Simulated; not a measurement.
Records of electronic-structure calculations. Some values are withheld and marked by numbers in brackets.

## Lattice dynamics of (KF)2(LiBr)1 [001] superlattice, started as rocksalt type

Symmetry: I4/mmm, No. 139, tetragonal system. The conventional cell has a = 3.705 Å, b = 3.705 Å, c = 17.871 Å, α = 90.00°, β = 90.00°, γ = 90.00°. Br has 4 Li at 2.62 Å and 2 K at 3.18 Å nearest. F has 5 K at 2.62 to 2.66 Å nearest. Nearest to K lie 5 F at 2.62 to 2.66 Å and 1 Br at 3.18 Å. Nearest to Li lie 4 Br at 2.62 Å. Farther neighbours and most contacts between anions are not listed.

```xyz
6
Lattice="2.6201 2.6201 0.0000 -2.6201 2.6201 0.0000 2.6201 0.0000 8.9355" Properties=species:S:1:pos:R:3 pbc="T T T"
Br    0.0000    2.6201    5.9570
F     0.0000    2.6201    0.1123
F     2.6201    2.6201    2.8662
K     0.0000    0.0000    0.2064
K     0.0000    2.6201    2.7721
Li    2.6201    2.6201    5.9570
```

| Quantity | Value |
| --- | --- |
| method | DFT PBEsol, scalar-relativistic, plane waves, PAW |
| program | unnamed code |
| settings of one run | cutoff 420 eV, 8×8×8 k-mesh, fixed occupations |
| cost | 4 runs, 18 min in all on 8 threads of AMD EPYC 7R43, shared host (the runs of this entry) |
| notes | The structure was built from a prototype and need not be the compound’s stable phase. The program’s warnings: symmetry narrowed by fft grid. The starting cell was built on a prototype and not taken from a measurement, so the phase need not exist. These are harmonic frequencies at zero temperature: anharmonic shifts, linewidths and thermal expansion are left out. |
| space group after relaxation (within 0.01 Å) | I4/mmm |
| volume per atom | 20.4 Å³ |
| gap on the k-mesh | 5.07 eV |
| highest optical mode at the zone centre (no LO-TO term) | [2] |
| top of the zone-centre spectrum with the field | [1] |
| lowest optical zone-centre mode | -170 cm⁻¹ |
| mean high-frequency dielectric constant | 2.38 |
| largest Born charge (third of the trace) | -1.20 e |
| imaginary modes at Γ (the only wavevector solved) | yes |

**Question.** What are the withheld values?

[1] top of the zone-centre spectrum with the field ((KF)2(LiBr)1 [001] superlattice, started as rocksalt type): 367 cm⁻¹. With the macroscopic field of the longitudinal modes the top of the zone-centre spectrum lies at 367 cm⁻¹, against 248 cm⁻¹ without it.
[2] highest optical mode at the zone centre (no LO-TO term) ((KF)2(LiBr)1 [001] superlattice, started as rocksalt type): 248 cm⁻¹. Without the field, the optical modes at Γ span -170 to 248 cm⁻¹ (negative means imaginary).

[Logs are printed without paths, hosts, clocks, repeated set-up lines and the standing remarks that a program may print on its own settings, such as how far it seeks lower states.]

[Hosts, paths, dates, database ids (printed as entryN), source tags and the programs' standing remarks are cut or masked in the printed files.]
